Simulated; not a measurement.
**A low-energy model for SrCuO3 (cubic perovskite) (Pm-3m): bands, U and J**

How strongly is the local Coulomb interaction screened in SrCuO3 (cubic perovskite) (Pm-3m)?

Method: non-magnetic LDA, then constrained RPA, plane waves, PAW.

The structure was built from a prototype and need not be the compound's stable phase.

## (1) The starting structure

The structure is cubic, space group Pm-3m (No. 221). Conventional cell: a = 3.767 Å, b = 3.767 Å, c = 3.767 Å, α = 90.00°, β = 90.00°, γ = 90.00°. Nearest to Sr lie 12 O at 2.66 Å. Nearest to Cu lie 6 O at 1.88 Å. Nearest to O lie 2 Cu at 1.88 Å and 4 Sr at 2.66 Å. Farther neighbours and most contacts between anions are not listed.

The structure was relaxed with LDA. The structure type comes from a generator and need not be one that this composition takes. The structure was generated from a model, not taken from a measurement. The runs that relaxed it are not among those shown. The program's search for lower electronic states was switched off, so nothing shows that the state found is the lowest. The default PAW set here is soft_2. Its files were made with PBE.

## (2) LDA bands and orbital weights

This step: DFT, LDA, plane waves, PAW.

Contents of input.yaml:

```yaml
crystal:
  lattice:
    - [0.0, -3.76734982, 0.0]
    - [0.0, 0.0, 3.76734982]
    - [-3.76734982, 0.0, 0.0]
  atoms:
    - { symbol: Sr, position: [0.0, 0.0, 0.0] }
    - { symbol: Cu, position: [0.5, 0.5, 0.5] }
    - { symbol: O, position: [0.5, 0.5, 0.0] }
    - { symbol: O, position: [0.5, 0.0, 0.5] }
    - { symbol: O, position: [0.0, 0.5, 0.5] }
kpoints:
  mp_grid: { grid: [6, 6, 6] }
  band_path:
    path:
      - [[0.0, 0.0, 0.0], [0.0, 0.5, 0.0], [0.5, 0.5, 0.0], [0.0, 0.0, 0.0], [0.5, 0.5, 0.5], [0.0, 0.5, 0.0]]
      - [[0.5, 0.5, 0.5], [0.5, 0.5, 0.0]]
    npoints: 10
hamiltonian:
  xc: lda
scf:
  occupations: { method: gaussian, width: 0.08 }
  n_extra_bands: 19
  max_iter: 150
  lower_state_search: "off"
output:
  eigenvalues: true
  forces: true
  stress: true
  fatbands: true
  write_density: true
  write_potential: true
  elf: true
  volumetric_format: npy
```

On the command line:

```bash
dft run input.yaml --threads 4 --pin off --max-ram 9216MiB --backend cpu --events-out ev --progress --plain --runs-dir out
```

Numbers of over 12 decimals in the logs are rounded to 6 here.

The program printed:

```text
scf.n_extra_bands = 19 over 24 filled bands (N_el = 47.0): the run solves 43 bands
Engine: dft, aarch64-unknown-linux-gnu
Pseudopotentials: kind: paw
Pseudopotential: Sr, paw, valence charge 10, recommended cutoff 420 eV (normal), Sr.paw
Pseudopotential: Cu, paw, valence charge 19, recommended cutoff 420 eV (normal), Cu.paw
Pseudopotential: O, paw, valence charge 6, recommended cutoff 420 eV (normal), O.paw
Functional definition: SPW92
  exchange = slater_x
  correlation = pw_c
Crystal: 5 atoms, lattice volume = 53.470 Å³
Basis set: ecut = 420 eV, 1021 PW (Γ)
Bands: 43, of which v1, the nominal top of the filled ones, is band 24 counted from 1 (23 counted from 0)
Symmetry: 48 space group operations
Space group: Pm-3m (ITA 221), of the structure as read, at distance tolerance 3.8e-5 Å
k-points: 20 of 216
Non-local potential: Sr, projectors of the file, l = 0: 3, l = 1: 2, l = 2: 2
Non-local potential: Cu, projectors of the file, l = 0: 3, l = 1: 2, l = 2: 3, l = 3: 1
Non-local potential: O, projectors of the file, l = 0: 2, l = 1: 2, l = 2: 1
PAW form: soft (Blöchl's): semilocal exchange-correlation on the pseudo side does not see the compensation charge
PAW frozen core: Sr, regenerated for the run's functional, and the local potential with it (the file was generated under x = pbe(κ = 0.804, μ = 0.219515), c = pbe(β = 0.066725))
PAW frozen core: Cu, regenerated for the run's functional, and the local potential with it (the file was generated under x = pbe(κ = 0.804, μ = 0.219515), c = pbe(β = 0.066725))
PAW frozen core: O, regenerated for the run's functional, and the local potential with it (the file was generated under x = pbe(κ = 0.804, μ = 0.219515), c = pbe(β = 0.066725))
PAW one-centre angular grid: Sr, 110 points (default); XC on 64 Gauss nodes
PAW one-centre angular grid: Cu, 590 points (default); XC on 64 Gauss nodes
PAW one-centre angular grid: O, 110 points (default); XC on 64 Gauss nodes
Initial density: superposition of atomic densities (neutral atoms: chi_scale 0, normalization atom), corrected by the library's trained network
Initial wavefunctions: pseudopotential atomic-orbital guess
Functional: x = slater, c = lda
SCF iter   1: F=—  HF=-11665.497472 eV  |F-HF|=—  |Δ(HF+E_count)|=         —  Δρ=1.74e-2  dr2=1.33e-1  ethr=1.77e-3  ⟨swp⟩=7.2  Hψ=4152  notcnv=0  defer=194
preconditioner: auto → Kerker (q_TF=auto, 2.670 Å⁻¹)  [metal: Δε(μ)=0.042 eV  Ē_g=21.208 eV  σ=0.080 eV  W_gap=0.29  n_scr=18 (ndim 8)  ℏωp=30.9 eV  f_vac=0.000  D(μ)=3.70/eV (n_scr^D=32)]
SCF iter   2: F=—  HF=-11665.470820 eV  |F-HF|=—  |Δ(HF+E_count)|=   2.67e-2  Δρ=1.18e-2  dr2=7.19e-2  ethr=2.83e-4  ⟨swp⟩=1.9  Hψ=1119  notcnv=0  defer=233
SCF iter   3: F=—  HF=-11665.457791 eV  |F-HF|=—  |Δ(HF+E_count)|=   1.30e-2  Δρ=4.65e-3  dr2=7.23e-3  ethr=1.53e-4  ⟨swp⟩=2.1  Hψ=955  notcnv=0  defer=233
SCF iter   4: F=—  HF=-11665.456198 eV  |F-HF|=—  |Δ(HF+E_count)|=   1.59e-3  Δρ=1.13e-3  dr2=4.50e-4  ethr=1.54e-5  ⟨swp⟩=2.1  Hψ=906  notcnv=0  defer=233
SCF iter   5: F=—  HF=-11665.456096 eV  |F-HF|=—  |Δ(HF+E_count)|=   1.02e-4  Δρ=4.47e-4  dr2=1.59e-4  ethr=9.58e-7  ⟨swp⟩=2.0  Hψ=873  notcnv=0  defer=233
SCF iter   6: F=—  HF=-11665.456048 eV  |F-HF|=—  |Δ(HF+E_count)|=   4.83e-5  Δρ=1.15e-4  dr2=1.52e-5  ethr=3.38e-7  ⟨swp⟩=2.2  Hψ=895  notcnv=0  defer=233
SCF iter   7: F=—  HF=-11665.456039 eV  |F-HF|=—  |Δ(HF+E_count)|=   8.95e-6  Δρ=6.83e-5  dr2=3.69e-6  ethr=3.23e-8  ⟨swp⟩=2.9  Hψ=1155  notcnv=0  defer=233
SCF iter   8: F=-11665.456037 eV  HF=-11665.456037 eV  |F-HF|=5.00e-8  |Δ(HF+E_count)|=   1.27e-6  Δρ=8.83e-6  dr2=3.90e-8  ethr=2.13e-10  ⟨swp⟩=16.4  Hψ=7400  notcnv=0
SCF 1 converged in 8 iterations: F = -11665.456037 eV  dr2 = 3.90e-8
  greatest PAW one-centre occupation: 1.000 electrons in one spin orbital (limit 2), on the Cu atom at site 1 (counted from 0), in its partial waves of l = 0
NSCF: frozen V_eff on 62 k-points
SCF converged after 8 iterations
Free energy (F): -11665.456037 eV
Harris-Foulkes:  -11665.456037 eV  (|F-HF|=5.00e-8)
Internal energy: -11665.444583 eV  (E = F + TS)
E sigma→0 (E₀):  -11665.450310 eV
Entropy (-TS):   -0.011454 eV (-2.291 meV/atom)
Fermi energy:    10.248121 eV
--- Per-component energies (eV) ---
  E_band       = -485.516032
  E_kinetic    = 1065.536840
  E_local      = -6725.537136  (includes V_loc(G=0)·N_el)
  E_nonlocal   = 737.170932
  E_hartree    = 2786.665650
  E_xc         = -480.517441
  E_vxc        = -560.102437  (∫ρ·V_xc dr)
  E_paw        = -4615.439637  (= ΣΔE_a)
  E_vpaw       = -575.926865  (= ΣTr[D̂ρ^β])
  E_aug_tail   = 0.007274  (compensation charges beyond the density's cutoff)
  E_ewald      = -4434.365625
  E_core_change = 1.034560  (= ΣΔE_core)
  E_smearing   = -0.011454  (= −TS)
  E_closure    = -0.000000  (closes the sum)
  Σ components = -11665.456037   (vs F -11665.456037, Δ=0.00e0)
--- Forces (eV/Å), atoms counted from 1 ---
  atom   1  Sr    -0.00000000     0.00000000     0.00000000
  atom   2  Cu    -0.00000000     0.00000000     0.00000000
  atom   3  O     -0.00000000     0.00000000    -0.00000000
  atom   4  O     -0.00000000    -0.00000000    -0.00000000
  atom   5  O     -0.00000000     0.00000000    -0.00000000
  max |Σ_I F_I| component: 1.11e-28 eV/Å
--- Stress (GPa, compression-positive) ---
        0.030059       0.000000       0.000000
        0.000000       0.030059      -0.000000
        0.000000      -0.000000       0.030059
  P = ⅓ Tr σ = 0.0301 GPa (0.301 kbar)
--- Band table (eV; the first three rows and the last of 20) ---
  k-point 0: bands = [... 20 lower, 9.1384, 9.1384, 9.8615, 9.8615, 9.8615, 16.2206, 16.2206, 17.4760, ... 15 higher]
  k-point 1: bands = [... 20 lower, 9.1892, 9.1892, 9.8328, 9.8328, 9.8393, 16.7255, 16.7439, 18.1295, ... 15 higher]
  k-point 2: bands = [... 20 lower, 9.2462, 9.2462, 9.8289, 9.8289, 10.1241, 17.7897, 17.9216, 19.2323, ... 15 higher]
  k-point 19: bands = [... 20 lower, 10.4053, 10.4053, 10.4053, 12.6649, 12.6649, 18.0257, 18.0257, 18.0257, ... 15 higher]
```

Elapsed: 2.4 s, on 4 threads of Arm Neoverse V2, shared host; peak memory 0.38 GiB.

The column dr2 measures how far the density is from self-consistency, as an energy; F and HF (Harris–Foulkes) agree once it is small.

This step gave:

```yaml
pressure: 0.03006 GPa
```

The electronic bands at the labelled points (eV, zero at the Fermi level):

| point | band 21 | band 22 | band 23 | band 24 | band 25 | band 26 | band 27 |
| --- | --- | --- | --- | --- | --- | --- | --- |
| Γ | -1.11 | -1.11 | -0.39 | -0.39 | -0.39 | 5.97 | 5.97 |
| halfway | -1.02 | -1.02 | -0.43 | -0.43 | -0.30 | 7.02 | 7.04 |
| X | -0.99 | -0.99 | -0.40 | -0.40 | 0.06 | 8.08 | 8.40 |
| halfway | -1.20 | -0.89 | -0.62 | -0.30 | 1.41 | 8.56 | 9.48 |
| M | -1.38 | -0.80 | -0.80 | 0.06 | 2.41 | 8.96 | 9.12 |
| halfway | -1.23 | -0.93 | -0.80 | -0.56 | 0.85 | 7.59 | 8.09 |
| Γ | -1.11 | -1.11 | -0.39 | -0.39 | -0.39 | 5.97 | 5.97 |
| halfway | -1.14 | -1.14 | -0.51 | 0.78 | 0.78 | 8.25 | 8.25 |
| R | 0.16 | 0.16 | 0.16 | 2.42 | 2.42 | 7.78 | 7.78 |
| halfway | -1.11 | -0.56 | -0.19 | 0.65 | 1.60 | 8.87 | 9.18 |
| X | -0.99 | -0.99 | -0.40 | -0.40 | 0.06 | 8.08 | 8.40 |
| jump to R | 0.16 | 0.16 | 0.16 | 2.42 | 2.42 | 7.78 | 7.78 |
| halfway | -0.47 | -0.47 | 0.11 | 0.90 | 2.41 | 8.37 | 8.94 |
| M | -1.38 | -0.80 | -0.80 | 0.06 | 2.41 | 8.96 | 9.12 |

Of the projections kept (Cu 3d, O 2p), the largest for each band there; the rest of the weight can lie on other orbitals:

| point | band 21 | band 22 | band 23 | band 24 | band 25 | band 26 | band 27 |
| --- | --- | --- | --- | --- | --- | --- | --- |
| Γ | O 2p 0.99 | O 2p 0.99 | O 2p 0.98 | O 2p 0.98 | O 2p 0.98 | Cu 3d 0.01 | Cu 3d 0.01 |
| X | O 2p 0.98 | O 2p 0.98 | O 2p 0.76 | O 2p 0.76 | Cu 3d 0.46 | O 2p 0.07 | O 2p 0.07 |
| M | Cu 3d 0.52 | O 2p 0.68 | O 2p 0.68 | O 2p 0.99 | O 2p 0.66 | O 2p 0.04 | O 2p 0.05 |
| Γ | O 2p 0.99 | O 2p 0.99 | O 2p 0.98 | O 2p 0.98 | O 2p 0.98 | Cu 3d 0.01 | Cu 3d 0.01 |
| R | O 2p 1.00 | O 2p 1.00 | O 2p 1.00 | O 2p 0.66 | O 2p 0.66 | - | - |
| X | O 2p 0.98 | O 2p 0.98 | O 2p 0.76 | O 2p 0.76 | Cu 3d 0.46 | O 2p 0.07 | O 2p 0.07 |

Electrostatic potential energy in the ac plane at fractional y = 0.500, with atoms of Cu and O within 0.2 Å of it. With pseudopotentials it is smooth inside the atoms' cores, unlike the true potential.

Ten even steps from '_' (-47 eV) to '@' (15 eV), each cell a mean:
```
@@@@@@@@@@++::..--**@@@@@@@@
@@@@@@@@@@##====++%%@@@@@@@@
@@@@@@@@@@@@%%##%%@@@@@@@@@@
@@@@@@@@@@%%****##%%@@@@@@@@
++##%%@@%%++--::--**%%@@%%**
::--**%%**::______--##%%++--
__::++%%++..______::**##==..
..::++%%**::______--**%%==::
==++%%@@##==::..::++%%@@##++
%%@@@@@@@@##**++**%%@@@@@@@@
@@@@@@@@@@@@%%%%%%@@@@@@@@@@
@@@@@@@@@@%%++++**%%@@@@@@@@
@@@@@@@@@@++::::--##@@@@@@@@
@@@@@@@@%%==..__::++@@@@@@@@
```
Columns run along a (3.8 Å; values clipped at the 3rd and 97th percentile), rows up along c (3.8 Å). Atoms in or near the plane, at fractional coordinates: Cu at (0.50, 0.50), O at (0.50, 0.00), O at (0.00, 0.50).

Valence density in the ac plane at fractional y = 0.500, with atoms of Cu and O within 0.2 Å of it. It is the smooth field of the valence electrons, not physical close to the nuclei.

Ten steps, logarithmic in the rise over the least value, from '0' (0 e/Å³) to '9' (52 e/Å³), each cell a mean:
```
00001345431000
00001233321000
00000122110000
11000122110011
32111245421123
54212478741134
55312699852235
54312589742234
43211356421123
21100122210011
00000111110000
00001233210000
00001345421000
00002455531000
```
Columns run along a (3.8 Å), rows up along c (3.8 Å). Atoms in or near the plane, at fractional coordinates: Cu at (0.50, 0.50), O at (0.50, 0.00), O at (0.00, 0.50).

[end of part 1 of 2]

[Paths, hosts, dates, memory and timing lines, banners, echoed tables and standing remarks are left out of the program output.]

[Logs are printed without paths, hosts, clocks, repeated set-up lines and the standing remarks that a program may print on its own settings, such as how far it seeks lower states.]

[Runs of the session that timed out or met a known fault of the program may be left out.]

[Hosts, paths, dates, database ids (printed as entryN), source tags and the programs' standing remarks are cut or masked in the printed files.]
